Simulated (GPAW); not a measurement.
```
Ti2COS MXene monolayer: work function by functional and basis
1.0
     3.09379    0.00000    0.00000
    -1.54690    2.67931    0.00000
     0.00000    0.00000   19.01200
S Ti C O
1 2 1 1
Direct
  0.33333 0.66666 0.36819
  0.66667 0.33333 0.45270
  0.33333 0.66666 0.58545
  0.00000 0.00000 0.51563
  0.66667 0.33333 0.63181
# method: GPAW, PAW setups; slab in vacuum (and 2 further levels or steps)
# program: GPAW 26.7.0
# settings of one run: mode pw, cutoff 500 eV, PBE, k mesh (12, 12), fermi-dirac smearing, smearing width 0.05 eV, nbands 160, dipole on, probe 4.8 Å, vac 7 Å
# cost: 10 runs, 27 min in all on 1 thread of AMD EPYC 7B13 (Zen 3), shared host (the runs of this entry)
# notes: This run has no spin polarisation, although Ti can carry a moment. The relaxation of atoms and cell ran in a fully periodic cell without the dipole layer, so the atoms of this polar layer felt a small spurious field. The runs had no spin polarisation, so a magnetic state, which thin layers of d-metal atoms can have, wasn’t tested. The layer’s cell and atoms come from the relaxation; spin-orbit coupling and temperature are left out.
# work function, upper and lower face: 5.585 and 5.967 eV
# dipole along the normal: 0.0172 e Å
```

[Logs are printed without paths, hosts, clocks, repeated set-up lines and the standing remarks that a program may print on its own settings, such as how far it seeks lower states.]

[Hosts, paths, dates, database ids (printed as entryN), source tags and the programs' standing remarks are cut or masked in the printed files.]
